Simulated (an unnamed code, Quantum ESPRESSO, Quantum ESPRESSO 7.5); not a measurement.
# Conductance against width: vacuum gaps between two Cu(111) faces

How fast does transmission decay with width? The series: vacuum gaps between two Cu(111) faces.

Main program and level: Quantum ESPRESSO 7.5; plane-wave DFT, PBE, GBRV ultrasoft pseudopotentials (cross-check by the unnamed code with PAW datasets).

Report form: the programs' logs are mostly left out.

## (1) Starting point

The cell holds 12 atoms: 12 Cu. Cell: a = 2.574 Å, b = 2.574 Å, c = 27.117 Å, α = 90.0°, β = 90.0°, γ = 60.0°. It derives from Cu. Regions: left lead, 6 atoms (6 Cu); right lead, 6 atoms (6 Cu). The structure is stacked along c, and the current runs across the ab planes.

As a file:

```cif
data_structure
_symmetry_space_group_name_H-M 'P 1'
_symmetry_Int_Tables_number 1
_cell_length_a 2.5739
_cell_length_b 2.5739
_cell_length_c 27.1171
_cell_angle_alpha 90.000
_cell_angle_beta 90.000
_cell_angle_gamma 60.000
_cell_volume 155.58
loop_
_atom_site_label
_atom_site_type_symbol
_atom_site_fract_x
_atom_site_fract_y
_atom_site_fract_z
_atom_site_occupancy
Cu1 Cu 0.00000 0.00000 0.00000 1
Cu2 Cu 0.33333 0.33333 0.07750 1
Cu3 Cu 0.66667 0.66667 0.15500 1
Cu4 Cu 0.00000 0.00000 0.23250 1
Cu5 Cu 0.33333 0.33333 0.31000 1
Cu6 Cu 0.66667 0.66667 0.38750 1
Cu7 Cu 0.00000 0.00000 0.53500 1
Cu8 Cu 0.33333 0.33333 0.61250 1
Cu9 Cu 0.66667 0.66667 0.69000 1
Cu10 Cu 0.00000 0.00000 0.76750 1
Cu11 Cu 0.33333 0.33333 0.84500 1
Cu12 Cu 0.66667 0.66667 0.92250 1
```

## (2) Ground state, 4 Å

One periodic cell holds a stretch of lead, the junction and more lead; the atoms stay as built.

Input file j0.scf.in:

```
&control
  prefix = 'j0.scf'
  outdir = './out'
  pseudo_dir = './pseudo'
  calculation = 'scf'
  tprnfor = .true.
/
&system
  ibrav = 0
  nat = 12
  ntyp = 1
  ecutwfc = 40
  ecutrho = 200
  occupations = 'smearing'
  smearing = 'mv'
  degauss = 0.01
/
&electrons
  conv_thr = 1e-07
  mixing_beta = 0.25
  electron_maxstep = 120
  mixing_mode = 'local-TF'
/
ATOMIC_SPECIES
  Cu  63.5460  cu_pbe_v1.2.uspp.F.UPF
CELL_PARAMETERS angstrom
  2.57386868351903 0.00000000000000 0.00000000000000
  1.28693434175952 2.22903566593269 0.00000000000000
  0.00000000000000 0.00000000000000 27.11710477835262
ATOMIC_POSITIONS crystal
  Cu  0.000000000000 0.000000000000 0.000000000000
  Cu  0.333333333000 0.333333333000 0.077499238839
  Cu  0.666666667000 0.666666667000 0.154998477679
  Cu  0.000000000000 0.000000000000 0.232497716518
  Cu  0.333333333000 0.333333333000 0.309996955358
  Cu  0.666666667000 0.666666667000 0.387496194197
  Cu  0.000000000000 0.000000000000 0.535004566964
  Cu  0.333333333000 0.333333333000 0.612503805803
  Cu  0.666666667000 0.666666667000 0.690003044642
  Cu  0.000000000000 0.000000000000 0.767502283482
  Cu  0.333333333000 0.333333333000 0.845001522321
  Cu  0.666666667000 0.666666667000 0.922500761161
K_POINTS automatic
  11 11 1 0 0 0
```

Launch:

```bash
$ OMP_NUM_THREADS=1 mpirun -n 4 pw.x -nk 4 -in j0.scf.in > j0.scf.out
```

Numbers from this step:

* free energy: -65924.0179 eV
* Fermi energy: 14.24 eV

The run needed 13 iterations to bring the estimated error under 1e-07 Ry; the largest force on any atom, held or free, is 0.07 eV/Å.

## (3) The open system, 4 Å

prefixt takes both regions from one run: the lead from 0 to bdl, the scattering region from bdl to bds (units of alat). ikind = 1 puts the same lead on both sides. The program's T_tot counts both spins in a run without spin; the tables below give T per spin.

Input file j0.cond.in:

```
&inputcond
  outdir = './out'
  prefixt = 'j0.scf'
  tran_file = 'j0.cond.dat'
  bdl = 2.4494897430
  bds = 10.5355432286
  ikind = 1
  ewind = 4.0
  epsproj = 1e-05
  nz1 = 7
  energy0 = 0.4
  denergy = -0.4
/
10
  0.00000000 0.00000000 0.01562500
  0.00000000 0.12500000 0.09375000
  0.00000000 0.25000000 0.09375000
  0.00000000 0.37500000 0.09375000
  0.00000000 0.50000000 0.04687500
  0.12500000 0.25000000 0.09375000
  0.12500000 0.37500000 0.18750000
  0.12500000 0.50000000 0.18750000
  0.25000000 0.50000000 0.09375000
  0.25000000 0.62500000 0.09375000
3
```

Launch:

```bash
$ OMP_NUM_THREADS=1 mpirun -n 4 pwcond.x -in j0.cond.in > j0.cond.out
```

Read from the output:

| Item | Value |
| --- | --- |
| lead channels at the Fermi level, one spin | 0.8906 |
| transmission at the Fermi level, one spin | 0.1795 |
| conductance | 0.1795 G₀ |

Per spin; mean over the k mesh across the current. Table of open channels, zone mean by energy, zero at the Fermi level:

```csv
energy (eV),"open channels, zone mean"
-0.400,0.797
0.000,0.891
0.400,0.891
```

Per spin; mean over the k mesh across the current. The transmission, zone mean by energy, zero at the Fermi level:

```csv
energy (eV),"transmission, zone mean"
-0.400,0.145
0.000,0.179
0.400,0.218
```

At 0.000 eV; k in fractions of b1, b2. Transmission by k point:

```csv
k1,k2,weight,t,channels
0,0,0.01562,0,0
0,0.125,0.09375,0.8059,1
0,0.25,0.09375,0.2764,1
0,0.375,0.09375,0.1182,1
0,0.5,0.04688,0.02245,1
0.125,0.25,0.09375,0.3528,1
0.125,0.375,0.1875,0.1621,1
0.125,0.5,0.1875,0.009748,1
0.25,0.5,0.09375,0.006473,1
0.25,0.625,0.09375,0,0
```

## (4) Cross-check with the unnamed code, 4 Å

As a check, the same structure is run in the unnamed code.

Level of this step: plane-wave DFT, PBE, unnamed-code PAW (unnamed code).

Input file input.yaml:

```yaml
crystal:
  lattice:
    - [2.5738686835, 0.0, 0.0]
    - [1.2869343418, 2.2290356659, 0.0]
    - [0.0, 0.0, 27.1171047784]
  atoms:
    - { symbol: Cu, position: [0.0, 0.0, 0.0] }
    - { symbol: Cu, position: [0.333333333, 0.333333333, 0.0774992388] }
    - { symbol: Cu, position: [0.666666667, 0.666666667, 0.1549984777] }
    - { symbol: Cu, position: [0.0, 0.0, 0.2324977165] }
    - { symbol: Cu, position: [0.333333333, 0.333333333, 0.3099969554] }
    - { symbol: Cu, position: [0.666666667, 0.666666667, 0.3874961942] }
    - { symbol: Cu, position: [0.0, 0.0, 0.535004567] }
    - { symbol: Cu, position: [0.333333333, 0.333333333, 0.6125038058] }
    - { symbol: Cu, position: [0.666666667, 0.666666667, 0.6900030446] }
    - { symbol: Cu, position: [0.0, 0.0, 0.7675022835] }
    - { symbol: Cu, position: [0.333333333, 0.333333333, 0.8450015223] }
    - { symbol: Cu, position: [0.666666667, 0.666666667, 0.9225007612] }
kpoints:
  mp_grid: { grid: [11, 11, 1] }
hamiltonian:
  xc: pbe
scf:
  occupations: { method: fermi_dirac, width: 0.1 }
  convergence: { dr2_threshold: 1.0e-08 }
output:
  transmission: { leads: [[0, 3]], e_range: [-0.4, 0.4], de: 0.4, kmesh: [8, 8] }
  write_potential: true
  write_density: true
  volumetric_format: npy
```

Launch:

```bash
$ dft run input.yaml --threads 4 --pin off --max-ram 8192MiB --backend cpu --events-out ev --progress --plain --runs-dir out
```

Elapsed: 8.6 s, on 4 threads; peak memory 0.8 GiB.

Numbers from this step:

- free energy: -79501.3115 eV
- energy at zero smearing: -79501.2553 eV
- smearing term TS: 0.1123 eV
- Fermi energy: 14.90 eV
- symmetry operations: 12
- transmission at the Fermi level, one spin: 0.1841
- step of the lead's Hamiltonian over a period: 1131 meV

Per spin; mean over the k mesh across the current. Table of transmission, zone mean by energy, zero at the Fermi level:

```
energy (eV)  transmission, zone mean
     -0.400                    0.148
      0.000                    0.184
      0.400                    0.213
```

Per spin; mean over the k mesh across the current. Open channels, zone mean against energy, zero at the Fermi level:

| energy (eV) | open channels, zone mean |
| --- | --- |
| -0.400 | 0.797 |
| 0.000 | 0.891 |
| 0.400 | 0.891 |

The unnamed code finds T = 0.184 against pwcond's 0.179.

## (5) Self-consistent run, 5 Å

Level of this step: plane-wave DFT, PBE, GBRV ultrasoft pseudopotentials (Quantum ESPRESSO 7.5).

Input file j1.scf.in:

```
&control
  prefix = 'j1.scf'
  outdir = './out'
  pseudo_dir = './pseudo'
  calculation = 'scf'
  tprnfor = .true.
/
&system
  ibrav = 0
  nat = 12
  ntyp = 1
  ecutwfc = 40
  ecutrho = 200
  occupations = 'smearing'
  smearing = 'mv'
  degauss = 0.01
/
&electrons
  conv_thr = 1e-07
  mixing_beta = 0.25
  electron_maxstep = 120
  mixing_mode = 'local-TF'
/
ATOMIC_SPECIES
  Cu  63.5460  cu_pbe_v1.2.uspp.F.UPF
CELL_PARAMETERS angstrom
  2.57386868351903 0.00000000000000 0.00000000000000
  1.28693434175952 2.22903566593269 0.00000000000000
  0.00000000000000 0.00000000000000 28.11710477835262
ATOMIC_POSITIONS crystal
  Cu  0.000000000000 0.000000000000 0.000000000000
  Cu  0.333333333000 0.333333333000 0.074742936601
  Cu  0.666666667000 0.666666667000 0.149485873202
  Cu  0.000000000000 0.000000000000 0.224228809803
  Cu  0.333333333000 0.333333333000 0.298971746404
  Cu  0.666666667000 0.666666667000 0.373714683005
  Cu  0.000000000000 0.000000000000 0.551542380394
  Cu  0.333333333000 0.333333333000 0.626285316995
  Cu  0.666666667000 0.666666667000 0.701028253596
  Cu  0.000000000000 0.000000000000 0.775771190197
  Cu  0.333333333000 0.333333333000 0.850514126798
  Cu  0.666666667000 0.666666667000 0.925257063399
K_POINTS automatic
  11 11 1 0 0 0
```

Launch:

```bash
$ OMP_NUM_THREADS=1 mpirun -n 4 pw.x -nk 4 -in j1.scf.in > j1.scf.out
```

Read from the output:

```
free energy  : -65923.9478 eV
Fermi energy : 13.59 eV
```

## (6) The open system, 5 Å

j1.cond.in, as its differences from the input of step 3:

```diff
@@ -2,6 +2,6 @@
   outdir = './out'
-  prefixt = 'j0.scf'
-  tran_file = 'j0.cond.dat'
+  prefixt = 'j1.scf'
+  tran_file = 'j1.cond.dat'
   bdl = 2.4494897430
-  bds = 10.5355432286
+  bds = 10.9240634381
   ikind = 1
```

Launch:

```bash
$ OMP_NUM_THREADS=1 mpirun -n 4 pwcond.x -in j1.cond.in > j1.cond.out
```

Read from the output:

```
transmission at the Fermi level, one spin : 0.03600
conductance                               : 0.03600 G₀
```

Per spin; mean over the k mesh across the current. Table of transmission, zone mean by energy, zero at the Fermi level:

```
energy (eV)  transmission, zone mean
     -0.400                   0.0233
      0.000                   0.0360
      0.400                   0.0650
```

T goes from 0.179 to 0.0360, a factor of 5.0.

## (7) Cross-check with the unnamed code, 5 Å

Level of this step: plane-wave DFT, PBE, unnamed-code PAW (unnamed code).

Input file input.yaml:

```yaml
crystal:
  lattice:
    - [2.5738686835, 0.0, 0.0]
    - [1.2869343418, 2.2290356659, 0.0]
    - [0.0, 0.0, 28.1171047784]
  atoms:
    - { symbol: Cu, position: [0.0, 0.0, 0.0] }
    - { symbol: Cu, position: [0.333333333, 0.333333333, 0.0747429366] }
    - { symbol: Cu, position: [0.666666667, 0.666666667, 0.1494858732] }
    - { symbol: Cu, position: [0.0, 0.0, 0.2242288098] }
    - { symbol: Cu, position: [0.333333333, 0.333333333, 0.2989717464] }
    - { symbol: Cu, position: [0.666666667, 0.666666667, 0.373714683] }
    - { symbol: Cu, position: [0.0, 0.0, 0.5515423804] }
    - { symbol: Cu, position: [0.333333333, 0.333333333, 0.626285317] }
    - { symbol: Cu, position: [0.666666667, 0.666666667, 0.7010282536] }
    - { symbol: Cu, position: [0.0, 0.0, 0.7757711902] }
    - { symbol: Cu, position: [0.333333333, 0.333333333, 0.8505141268] }
    - { symbol: Cu, position: [0.666666667, 0.666666667, 0.9252570634] }
kpoints:
  mp_grid: { grid: [11, 11, 1] }
hamiltonian:
  xc: pbe
scf:
  occupations: { method: fermi_dirac, width: 0.1 }
  convergence: { dr2_threshold: 1.0e-08 }
output:
  transmission: { leads: [[0, 3]], e_range: [-0.4, 0.4], de: 0.4, kmesh: [8, 8] }
  write_potential: true
  write_density: true
  volumetric_format: npy
  elf: true
```

Launch:

```bash
$ dft run input.yaml --threads 4 --pin off --max-ram 8192MiB --backend cpu --events-out ev --progress --plain --runs-dir out
```

It took 9.7 s on 4 threads; peak memory 0.82 GiB; 36 s of CPU time.

This step gave:

```
free energy                               : -79501.2361 eV
energy at zero smearing                   : -79501.1820 eV
smearing term TS                          : 0.1081 eV
Fermi energy                              : 14.22 eV
transmission at the Fermi level, one spin : 0.03703
```

Per spin; mean over the k mesh across the current. The transmission, zone mean by energy, zero at the Fermi level:

| energy (eV) | transmission, zone mean |
| --- | --- |
| -0.400 | 0.0237 |
| 0.000 | 0.0370 |
| 0.400 | 0.0638 |

The unnamed code finds T = 0.0370 against pwcond's 0.0360.

## (8) Self-consistent run, 6 Å

Level of this step: plane-wave DFT, PBE, GBRV ultrasoft pseudopotentials (Quantum ESPRESSO 7.5).

Input file j2.scf.in:

```
&control
  prefix = 'j2.scf'
  outdir = './out'
  pseudo_dir = './pseudo'
  calculation = 'scf'
  tprnfor = .true.
/
&system
  ibrav = 0
  nat = 12
  ntyp = 1
  ecutwfc = 40
  ecutrho = 200
  occupations = 'smearing'
  smearing = 'mv'
  degauss = 0.01
/
&electrons
  conv_thr = 1e-07
  mixing_beta = 0.25
  electron_maxstep = 120
  mixing_mode = 'local-TF'
/
ATOMIC_SPECIES
  Cu  63.5460  cu_pbe_v1.2.uspp.F.UPF
CELL_PARAMETERS angstrom
  2.57386868351903 0.00000000000000 0.00000000000000
  1.28693434175952 2.22903566593269 0.00000000000000
  0.00000000000000 0.00000000000000 29.11710477835262
ATOMIC_POSITIONS crystal
  Cu  0.000000000000 0.000000000000 0.000000000000
  Cu  0.333333333000 0.333333333000 0.072175959658
  Cu  0.666666667000 0.666666667000 0.144351919317
  Cu  0.000000000000 0.000000000000 0.216527878975
  Cu  0.333333333000 0.333333333000 0.288703838633
  Cu  0.666666667000 0.666666667000 0.360879798292
  Cu  0.000000000000 0.000000000000 0.566944242050
  Cu  0.333333333000 0.333333333000 0.639120201708
  Cu  0.666666667000 0.666666667000 0.711296161367
  Cu  0.000000000000 0.000000000000 0.783472121025
  Cu  0.333333333000 0.333333333000 0.855648080683
  Cu  0.666666667000 0.666666667000 0.927824040342
K_POINTS automatic
  11 11 1 0 0 0
```

Launch:

```bash
$ OMP_NUM_THREADS=1 mpirun -n 4 pw.x -nk 4 -in j2.scf.in > j2.scf.out
```

This step gave:

| Quantity | Value |
| --- | --- |
| free energy | -65923.9391 eV |
| Fermi energy | 12.97 eV |

## (9) Transmission with pwcond.x, 6 Å

j2.cond.in, as its differences from the input of step 6:

```diff
@@ -2,6 +2,6 @@
   outdir = './out'
-  prefixt = 'j1.scf'
-  tran_file = 'j1.cond.dat'
+  prefixt = 'j2.scf'
+  tran_file = 'j2.cond.dat'
   bdl = 2.4494897430
-  bds = 10.9240634381
+  bds = 11.3125836475
   ikind = 1
```

Launch:

```bash
$ OMP_NUM_THREADS=1 mpirun -n 4 pwcond.x -in j2.cond.in > j2.cond.out
```

Numbers from this step:

| Quantity | Value |
| --- | --- |
| transmission at the Fermi level, one spin | 0.005373 |
| conductance | 0.005373 G₀ |

Per spin; mean over the k mesh across the current. Table of transmission, zone mean by energy, zero at the Fermi level:

| energy (eV) | transmission, zone mean |
| --- | --- |
| -0.400 | 0.00293 |
| 0.000 | 0.00537 |
| 0.400 | 0.0103 |

At 0.000 eV; k in fractions of b1, b2. Transmission by k point:

```csv
k1,k2,weight,t,channels
0,0,0.01562,0,0
0,0.125,0.09375,0.04204,1
0,0.25,0.09375,0.004463,1
0,0.375,0.09375,6.10e-4,1
0,0.5,0.04688,3.42e-5,1
0.125,0.25,0.09375,0.00757,1
0.125,0.375,0.1875,0.001272,1
0.125,0.5,0.1875,2.11e-5,1
0.25,0.5,0.09375,2.34e-5,1
0.25,0.625,0.09375,0,0
```

T goes from 0.0360 to 0.00537, a factor of 6.7.

## (10) The same in the unnamed code, 6 Å

Level of this step: plane-wave DFT, PBE, unnamed-code PAW (unnamed code).

input.yaml, the sections that differ from step 7:

```yaml
crystal:
  lattice:
    - [2.5738686835, 0.0, 0.0]
    - [1.2869343418, 2.2290356659, 0.0]
    - [0.0, 0.0, 29.1171047784]
  atoms:
    - { symbol: Cu, position: [0.0, 0.0, 0.0] }
    - { symbol: Cu, position: [0.333333333, 0.333333333, 0.0721759597] }
    - { symbol: Cu, position: [0.666666667, 0.666666667, 0.1443519193] }
    - { symbol: Cu, position: [0.0, 0.0, 0.216527879] }
    - { symbol: Cu, position: [0.333333333, 0.333333333, 0.2887038386] }
    - { symbol: Cu, position: [0.666666667, 0.666666667, 0.3608797983] }
    - { symbol: Cu, position: [0.0, 0.0, 0.566944242] }
    - { symbol: Cu, position: [0.333333333, 0.333333333, 0.6391202017] }
    - { symbol: Cu, position: [0.666666667, 0.666666667, 0.7112961614] }
    - { symbol: Cu, position: [0.0, 0.0, 0.783472121] }
    - { symbol: Cu, position: [0.333333333, 0.333333333, 0.8556480807] }
    - { symbol: Cu, position: [0.666666667, 0.666666667, 0.9278240403] }
# kpoints, hamiltonian, scf, output: as in step 7
```

Launch:

```bash
$ dft run input.yaml --threads 4 --pin off --max-ram 8192MiB --backend cpu --events-out ev --progress --plain --runs-dir out
```

Elapsed: 10 s, on 4 threads; peak memory 0.86 GiB.

Read from the output:

```
free energy                                  : -79501.2243 eV
energy at zero smearing                      : -79501.1704 eV
smearing term TS                             : 0.1078 eV
Fermi energy                                 : 13.57 eV
transmission at the Fermi level, one spin    : 0.005162
lead channels at the Fermi level, one spin   : 0.7969
step of the lead's Hamiltonian over a period : 1130 meV
```

Per spin; mean over the k mesh across the current. Table of transmission, zone mean by energy, zero at the Fermi level:

```
energy (eV)  transmission, zone mean
     -0.400                  0.00285
      0.000                  0.00516
      0.400                  0.00777
```

The unnamed code finds T = 0.00516 against pwcond's 0.00537.

(Continued in part 2 of 2.)

[Logs are printed without paths, hosts, clocks, repeated set-up lines and the standing remarks that a program may print on its own settings, such as how far it seeks lower states.]

[Hosts, paths, dates, database ids (printed as entryN), source tags and the programs' standing remarks are cut or masked in the printed files.]

[Maps of the electrostatic potential energy from the unnamed code leave out the sawtooth potential of an applied field or a dipole correction, so their vacuum need not be flat; planar profiles and work functions include it.]
